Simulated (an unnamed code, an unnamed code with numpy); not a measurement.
# Carriers in GeF2 (invented, CdI2 type), part 2 of 3

Aim: where do the bands of GeF2 (invented, CdI2 type) have their extrema, how heavy are electrons and holes, and what Seebeck coefficient follows?

unnamed code; DFT LDA, scalar-relativistic, plane waves, PAW.

So far, gap on the ground-state mesh (eV): step 2 (a first look on a coarse mesh) 1.73; step 3 (relaxing cell and atoms) 1.75; step 4 (relaxing cell and atoms, k-mesh 9×9×8, smearing width 0.02 eV) 1.70. The relaxed cell has a = 3.526, c = 3.848 Å (conventional setting).

### Step 5. Tighter thresholds

The runs that follow take small differences, which need a base closer to rest than an ordinary relaxation gives.

File input.yaml:

```yaml
crystal:
  lattice:
    - [3.5257065676, 0.0, 0.0]
    - [-1.7628532838, 3.0533514538, 0.0]
    - [0.0, 0.0, 3.8477049819]
  atoms:
    - { symbol: Ge, position: [0.0, 0.0, 0.0] }
    - { symbol: F, position: [0.3333333333, 0.6666666667, 0.2402387487] }
    - { symbol: F, position: [0.6666666667, 0.3333333333, 0.7597612513] }
kpoints:
  mp_grid: { grid: [9, 9, 8] }
hamiltonian:
  xc: lda
scf:
  occupations: { method: fixed }
output:
  forces: true
  stress: true
  eigenvalues: true
relax:
  adjacent_minimum: "off"
  f_tol: 0.001
  max_steps: 60
  cell: { stress_tol: 0.01 }
```

Command:

```bash
$ dft run input.yaml --threads 16 --pin off --max-ram 61440MiB --backend cuda --events-out ev --progress --plain --runs-dir out --max-vram 78GiB
```

Numbers of over 12 decimals in the logs are rounded to 6 here.

Output:

```text
[...]
Crystal: 3 atoms, lattice volume = 41.421 Å³
Basis set: ecut = 420 eV, 799 PW (Γ)
Bands: 18, of which v1, the nominal top of the filled ones, is band 14 counted from 1 (13 counted from 0)
Symmetry: 12 space group operations
[...]
k-points: 81 of 648
[...]
--- Relaxed structure (4 steps of the walk, 4 accepted, 2 SCFs on fresh bases) ---
[...]
cell:  # Å, volume = 41.3740 Å³
    - [3.526280, 0, -5.907068915689839e-19]
    - [-1.763140, 3.053848, 2.95353445784491e-19]
    - [-6.446554204003008e-19, 0, 3.842050]
  atoms:
    - { symbol: Ge, position: [0, 0, 0.0] }
    - { symbol: F, position: [0.333333, 0.666667, 0.240422] }
    - { symbol: F, position: [0.666667, 0.333333, 0.759578] }
[key lines of the parts left out:]
SCF converged after 5 iterations
Free energy (F): -5803.052328 eV
Fermi energy:    4.994298 eV
P = ⅓ Tr σ = -0.0036 GPa (-0.036 kbar)
```

Elapsed: 3.9 s, on 1 × NVIDIA GB200 with 16 threads of Arm Neoverse V2, shared host; peak memory 1 GiB; 8.3 s of CPU time.

Relaxation path:

```tsv
step	energy less that of the first step (eV)	largest force component (eV/Å)	pressure (GPa)	volume (Å³)
1	0.0000	0.0004	-0.01	41.42
2	-0.0001	0.0003	0.00	41.40
3	-0.0002	0.0002	0.00	41.39
4*	-0.0001	0.0002	-0.01	41.39
5	-0.0002	0.0001	0.00	41.37
6*	-0.0001	0.0001	0.00	41.37
```

Relaxation steps marked * repeat the geometry before them on a plane-wave basis chosen anew for their cell, so energy and pressure can jump there.

Forces are held to the 12 operations that the run works with; a distortion that breaks them can't arise in this run.

```tsv
conventional cell, symmetrised	before	after	change
a (Å)	3.526	3.526	+0.0 %
b (Å)	3.526	3.526	+0.0 %
c (Å)	3.848	3.842	-0.1 %
volume (Å³/atom)	13.81	13.79	-0.1 %
```

The relaxed structure:

```cif
data_structure
_symmetry_space_group_name_H-M 'P 1'
_symmetry_Int_Tables_number 1
_cell_length_a 3.5263
_cell_length_b 3.5263
_cell_length_c 3.8421
_cell_angle_alpha 90.000
_cell_angle_beta 90.000
_cell_angle_gamma 120.000
_cell_volume 41.37
loop_
_atom_site_label
_atom_site_type_symbol
_atom_site_fract_x
_atom_site_fract_y
_atom_site_fract_z
_atom_site_occupancy
Ge1 Ge 0.00000 0.00000 0.00000 1
F2 F 0.33333 0.66667 0.24042 1
F3 F 0.66667 0.33333 0.75958 1
```

Numbers from this step:

| Item | Value |
| --- | --- |
| free energy | -5803.0523 eV |
| pressure | -0.003628 GPa |
| energy per atom | -1934.3508 eV |
| volume per atom | 13.79 Å³/atom |
| gap on the ground-state mesh | 1.695 eV |
| direct gap on the ground-state mesh | 3.108 eV |

### Step 6. Band mesh and path

Transport needs the bands over the whole zone. They are solved at fixed density on 18×18×12 points, with empty bands.

File input.yaml:

```yaml
crystal:
  lattice:
    - [3.5262804518, 0.0, 0.0]
    - [-1.7631402259, 3.0538484521, 0.0]
    - [0.0, 0.0, 3.8420500745]
  atoms:
    - { symbol: Ge, position: [0.0, 0.0, 0.0] }
    - { symbol: F, position: [0.3333333333, 0.6666666667, 0.2404216177] }
    - { symbol: F, position: [0.6666666667, 0.3333333333, 0.7595783823] }
kpoints:
  mp_grid: { grid: [9, 9, 8] }
  band_path:
    path:
      - [[0.0, 0.0, 0.0], [0.5, 0.0, 0.0], [0.33333333, 0.33333333, 0.0], [0.0, 0.0, 0.0], [0.0, 0.0, 0.5], [0.5, 0.0, 0.5], [0.33333333, 0.33333333, 0.5], [0.0, 0.0, 0.5]]
      - [[0.5, 0.0, 0.5], [0.5, 0.0, 0.0]]
      - [[0.33333333, 0.33333333, 0.0], [0.33333333, 0.33333333, 0.5]]
    npoints: 8
hamiltonian:
  xc: lda
scf:
  occupations: { method: gaussian, width: 0.01 }
  n_extra_bands: 9
output:
  eigenvalues: true
  boltztrap: { nscf_kmesh: [18, 18, 12] }
checkpoint:
  read: start.run
  write: ck
  compress: false
  write_wavefunctions: false
  write_every: 100000
```

Output:

```text
[...]
GPU FFT provider: cuFFT
GPU libraries: cuBLAS 13.8.1, cuFFT 12.4.0, cuSOLVER 12.3.2
[...]
Crystal: 3 atoms, lattice volume = 41.374 Å³
Basis set: ecut = 420 eV, 799 PW (Γ)
Bands: 23, of which v1, the nominal top of the filled ones, is band 14 counted from 1 (13 counted from 0)
Symmetry: 12 space group operations
[...]
k-points: 81 of 648
[...]
GPU buffer pool allocated for 15552 grid points (all kernels)
[...]
SCF iter   1: F=—  HF=-5803.052328 eV  |F-HF|=—  |Δ(HF+E_count)|=         —  Δρ=2.38e-7  dr2=1.37e-11  ethr=8.21e-8  ⟨swp⟩=3.0  Hψ=13690  notcnv=0
eigensolver tolerance schedule: the retry pair's looser diagonalisation over-reported the residual by 1677287.78 of it (diagonalisation noise at an unbounded share of the residual, at the tolerance the schedule requests for it); recorded, not acted on — ethr = c·dr2/N_el stays at c = 1.0e-1
[...]
SCF iter   2: F=-5803.052328 eV  HF=-5803.052328 eV  |F-HF|=2.36e-11  |Δ(HF+E_count)|=   3.70e-9  Δρ=2.97e-7  dr2=2.37e-11  ethr=1.00e-12  ⟨swp⟩=4.1  Hψ=6307  notcnv=0
SCF 1 converged in 2 iterations: F = -5803.052328 eV  dr2 = 2.37e-11
[...]
NSCF: frozen V_eff on 75 k-points, pencils in batches of 32, up to order 104
[...]
SCF converged after 2 iterations
Free energy (F): -5803.052328 eV
[...]
Internal energy: -5803.052328 eV  (E = F + TS)
E sigma→0 (E₀):  -5803.052328 eV
Fermi energy:    5.841902 eV
[...]
--- Band table (eV; the first three rows and the last of 81) ---
  k-point 0: bands = [... 10 lower, 1.0501, 1.0501, 1.7018, 2.2783, 8.5954, 11.2806, 11.2806, 15.0936, ... 5 higher]
  k-point 1: bands = [... 10 lower, 1.0447, 1.0447, 1.4905, 2.5363, 8.2942, 11.2728, 11.2728, 15.6359, ... 5 higher]
  k-point 2: bands = [... 10 lower, 1.0263, 1.0263, 1.1907, 2.9773, 7.6240, 11.2555, 11.2555, 17.0351, ... 5 higher]
  k-point 80: bands = [... 10 lower, 0.0893, 2.0479, 2.0479, 4.9943, 8.7850, 10.8706, 10.8706, 15.9122, ... 5 higher]
```

Elapsed: 2.1 s, on 1 × NVIDIA GB200 with 16 threads; peak memory 0.97 GiB; 3.6 s of CPU time.

The electronic bands at the labelled points (eV, zero at the Fermi level of the run; v1 is the highest filled band, c1 the lowest empty one):

```tsv
point	v4	v3	v2	v1	c1	c2	c3
Γ	-4.79	-4.79	-4.14	-3.56	2.75	5.44	5.44
halfway	-5.03	-4.37	-3.78	-2.17	3.50	4.23	5.94
M	-4.83	-4.24	-4.18	-1.24	3.04	5.20	6.38
halfway	-4.77	-4.47	-4.25	-1.15	3.61	5.21	5.81
K	-4.82	-4.46	-4.46	-1.06	4.76	4.76	5.20
halfway	-4.87	-4.54	-3.85	-1.87	3.84	4.02	5.95
Γ	-4.79	-4.79	-4.14	-3.56	2.75	5.44	5.44
halfway	-4.82	-4.82	-4.65	-2.87	1.78	5.41	5.41
A	-4.94	-4.88	-4.88	-2.26	0.85	5.39	5.39
halfway	-4.72	-4.48	-4.22	-1.91	1.57	4.86	5.91
L	-4.73	-4.34	-4.26	-1.28	2.13	4.75	6.38
halfway	-5.32	-4.00	-3.92	-1.08	2.52	4.74	5.84
H	-5.75	-3.79	-3.79	-0.85	2.94	5.03	5.03
halfway	-5.05	-4.16	-4.13	-1.75	1.81	4.77	5.92
A	-4.94	-4.88	-4.88	-2.26	0.85	5.39	5.39
jump to L	-4.73	-4.34	-4.26	-1.28	2.13	4.75	6.38
halfway	-4.75	-4.45	-3.99	-1.26	2.66	4.57	6.38
M	-4.83	-4.24	-4.18	-1.24	3.04	5.20	6.38
jump to K	-4.82	-4.46	-4.46	-1.06	4.76	4.76	5.20
halfway	-5.25	-4.08	-4.08	-0.96	3.76	4.89	4.89
H	-5.75	-3.79	-3.79	-0.85	2.94	5.03	5.03
```

The electronic bands as a text plot (rows in eV, shown from -6.9 to 4.8 only):

```
    4.6 |  + +     ++  +  +           ++++++  ++++    ++++  +
    4.1 |   +     +  ++ ++                                   +
    3.6 |  +++   +     + +                                    +
    3.1 | +   +++         ++                 +           +++   ++
    2.6 |+                  ++             ++ ++       ++
    2.1 |                     +        ++++     +     +
    1.6 |                      +     ++          ++
    1.1 |                       ++ ++              ++
    0.6 |                         +                  +
    0.2 |
   -0.3 |
   -0.8 |           *                       ***             *****
   -1.3 |     ****** ***               *****   **     ******
   -1.8 |    *          *            **          **
   -2.3 |   *            *      *****              ***
   -2.8 |  *                   *
   -3.3 | *               *  **
   -3.8 |*****          *****              *****        *      **
   -4.2 |  *************    **      ********    ****  *********
   -4.7 |**   *****************************       ***********
   -5.2 |*****             ******  **      *   ******        **
   -5.7 | *********  ******         ******  ***  * *  *    *   **
   -6.2 |    ************            *    **   ****    ********
   -6.7 |                             ***********     ***      **
         Γ      M   K       Γ     A      L   H      A|L   M|K   H
```

The path shows an indirect gap of 1.70 eV (valence top at H, conduction bottom at A). The least direct gap is 3.11 eV.

### Step 7. Effective masses

Central differences along 13 directions give the curvature at each extremum. Two step lengths are used, which the caption names.

input.yaml, the sections that differ from step 6:

```yaml
kpoints:
  mp_grid: { grid: [9, 9, 8] }
output:
  eigenvalues: true
  eigenstates:
    kpoints:
      - [0.0, 0.0, -0.5]
      - [0.0044898, -0.0022449, -0.5]
      - [0.0, 0.003888281, -0.5]
      - [0.0, 0.0, -0.49510815]
      - [0.003174768, 0.001162046, -0.5]
      - [0.003174768, -0.004336814, -0.5]
      - [0.003174768, -0.001587384, -0.49654094]
      - [0.003174768, -0.001587384, -0.50345906]
      [... 98 more points cut here ...]
# crystal, hamiltonian, scf, checkpoint: as in step 6
```

Output:

```text
[...]
GPU FFT provider: cuFFT
GPU libraries: cuBLAS 13.8.1, cuFFT 12.4.0, cuSOLVER 12.3.2
[...]
Crystal: 3 atoms, lattice volume = 41.374 Å³
Basis set: ecut = 420 eV, 799 PW (Γ)
Bands: 23, of which v1, the nominal top of the filled ones, is band 14 counted from 1 (13 counted from 0)
Symmetry: 12 space group operations
[...]
k-points: 81 of 648
[...]
GPU buffer pool allocated for 15552 grid points (all kernels)
[...]
SCF iter   2: F=-5803.052328 eV  HF=-5803.052328 eV  |F-HF|=2.36e-11  |Δ(HF+E_count)|=   3.70e-9  Δρ=2.97e-7  dr2=2.37e-11  ethr=1.00e-12  ⟨swp⟩=4.1  Hψ=6307  notcnv=0
SCF 1 converged in 2 iterations: F = -5803.052328 eV  dr2 = 2.37e-11
[...]
SCF converged after 2 iterations
Free energy (F): -5803.052328 eV
[...]
Internal energy: -5803.052328 eV  (E = F + TS)
E sigma→0 (E₀):  -5803.052328 eV
Fermi energy:    5.841902 eV
[...]
--- Band table (eV; the first three rows and the last of 81) ---
  k-point 0: bands = [... 10 lower, 1.0501, 1.0501, 1.7018, 2.2783, 8.5954, 11.2806, 11.2806, 15.0936, ... 5 higher]
  k-point 1: bands = [... 10 lower, 1.0447, 1.0447, 1.4905, 2.5363, 8.2942, 11.2728, 11.2728, 15.6359, ... 5 higher]
  k-point 2: bands = [... 10 lower, 1.0263, 1.0263, 1.1907, 2.9773, 7.6240, 11.2555, 11.2555, 17.0351, ... 5 higher]
  k-point 80: bands = [... 10 lower, 0.0893, 2.0479, 2.0479, 4.9943, 8.7850, 10.8706, 10.8706, 15.9122, ... 5 higher]
```

Run time: 1.7 s. Hardware: 1 × NVIDIA GB200 with 16 threads; peak memory 1 GiB; 2.2 s of CPU time.

This step gave:

```yaml
gap: 1.695 eV
least_direct_gap_at_the_extrema: 3.108 eV
```

Principal masses from central differences at 0.008 and 0.03 1/Å; none where several bands meet, where no mass tensor could be fitted or where the gap at the point is too small for a parabola. Band extrema:

```tsv
band	point	k1	k2	k3	valleys in the zone	degeneracy	E - E_VBM (eV)	direct gap there (eV)	m1 (m_e)	m2 (m_e)	m3 (m_e)	DOS mass of one valley (m_e)	conductivity mass (m_e)	non-parabolicity (1/eV)
conduction	(0,0,-0.5)	0	0	-0.5	1	1	1.695	3.108	0.528	1.11	1.11	0.866	0.812	-
valence	(0.33,0.33,-0.5)	0.3333	0.3333	-0.5	2	1	0	3.791	1.08	1.08	4.55	1.74	1.45	-
```

Cartesian directions of the cell. Directional masses, by row:

```tsv
band	point	branch from the edge	offset from the edge (eV)	m along 100 (m_e)	m along 010 (m_e)	m along 001 (m_e)	m along 110 (m_e)	m along 101 (m_e)	m along 011 (m_e)	m along 111 (m_e)
conduction	(0,0,-0.5)	1	0	1.1	1.1	0.519	1.09	0.723	0.723	0.814
valence	(0.33,0.33,-0.5)	1	0	1.08	1.08	4.55	1.08	1.74	1.75	1.45
```

The refined gap is 1.695 eV, within a few meV of the value on the ground-state mesh.

### Step 8. Boltzmann transport at constant relaxation time

The bands are interpolated by star functions and summed on a fine mesh. With rigid bands and one relaxation time τ, the Seebeck coefficient is free of τ and the conductivities scale with it.

This step: DFT LDA, scalar-relativistic, plane waves, PAW (unnamed code with numpy post-processing).

This step gave:

* hole density-of-states mass at 300 K: 3.01 m_e, all valleys
* electron density-of-states mass at 300 K: 0.859 m_e, all valleys; rough where light
* gap used: 1.695 eV

(Part 2 of 3 ends here.)

[Launcher and loader lines and one remark on files are left out of these logs.]

[Logs are printed without paths, hosts, clocks, repeated set-up lines and the standing remarks that a program may print on its own settings, such as how far it seeks lower states.]

[Hosts, paths, dates, database ids (printed as entryN), source tags and the programs' standing remarks are cut or masked in the printed files.]
